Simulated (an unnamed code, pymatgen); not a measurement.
**From a powder pattern to the unit cell**

The list is the powder pattern of one crystalline phase, taken with X-rays of λ = 0.3542 Å. Its formula is Cd3Mo.

The pattern is calculated, not measured: kinematic powder X-ray diffraction, neutral independent atoms without anomalous dispersion, Lorentz-polarisation factor of an unpolarised beam without monochromator (pymatgen; isotropic B of 0.49 Å² (Cd) and 0.68 Å² (Mo)). Listed are lines of intensity 2 or more between 2° and 25°.

| 2θ (°) | I |
| --- | --- |
| 8.287 | 100.0 |
| 9.571 | 50.0 |
| 13.552 | 34.2 |
| 15.905 | 39.9 |
| 16.617 | 11.4 |
| 19.210 | 5.1 |
| 20.953 | 14.5 |
| 21.503 | 13.1 |
| 23.584 | 9.0 |

**Task.** Index the lines, give the cell and say what the absences tell of the space group.

Take 1/d² = (2 sin θ/λ)² for each line. The values are whole multiples N of one number, 0.055480 Å⁻², so the metric is cubic with N = h² + k² + l².

| 2θ (°) | 1/d² (Å⁻²) | N | hkl | a = d√N (Å) |
| --- | --- | --- | --- | --- |
| 8.287 | 0.16645 | 3 | 111 | 4.2453 |
| 9.571 | 0.22190 | 4 | 200 | 4.2457 |
| 13.552 | 0.44385 | 8 | 220 | 4.2455 |
| 15.905 | 0.61029 | 11 | 311 | 4.2455 |
| 16.617 | 0.66576 | 12 | 222 | 4.2455 |
| 19.210 | 0.88765 | 16 | 400 | 4.2456 |
| 20.953 | 1.05416 | 19 | 331 | 4.2455 |
| 21.503 | 1.10956 | 20 | 420 | 4.2456 |
| 23.584 | 1.33153 | 24 | 422 | 4.2455 |

Cell: a = 4.246 Å; volume 76.5 Å³.

A caution: the listed lines alone also index on a primitive cell 4 times smaller. The lines that need the cell above are too weak to be listed or lie outside the range, so it follows only from the chemistry or from better data.

In the true cell: In the true structure no condition holds for general hkl: the lattice is primitive. The space group sets no further condition on zones or rows. Absences alone leave P23, Pm-3, P432, P-43m and Pm-3m; intensities must choose among them. The listed lines don't settle it: they also obey conditions that the true group lacks (for one, hkl: h, k, l all odd or all even), since the lines that break them are weak, overlapped or out of range. Groups such as F23, Fm-3, F432, F-43m, Fm-3m, Pn-3, Pn-3m and Pa-3, each with conditions of its own, can't be excluded from this list.

In the model, 1 formula unit of Cd3Mo fills the cell, 19.1 Å³ a site, density 9.40 g/cm³.

The pattern was computed from this structure, Cd3Mo, Pm-3m (no. 221):

| site | atom | x | y | z |
| --- | --- | --- | --- | --- |
| 3c | Cd | 1/2 | 1/2 | 0 |
| 1a | Mo | 0 | 0 | 0 |

A made-up structure: cell and coordinates come from a PBE relaxation of a made-up starting structure.

Run times and hardware (Cd3Mo), all on 4 threads of Arm Neoverse V1, shared host:

| program | run | level | atoms | k-mesh | cutoff | wall time |
| --- | --- | --- | --- | --- | --- | --- |
| pymatgen | X-ray powder pattern | – | – | – | – | 1.6 s |
| unnamed code | cell relaxation | PBE | 4 | 6×6×6 | 420 eV | 5.4 s |

[A formula made up here can match a known compound.]
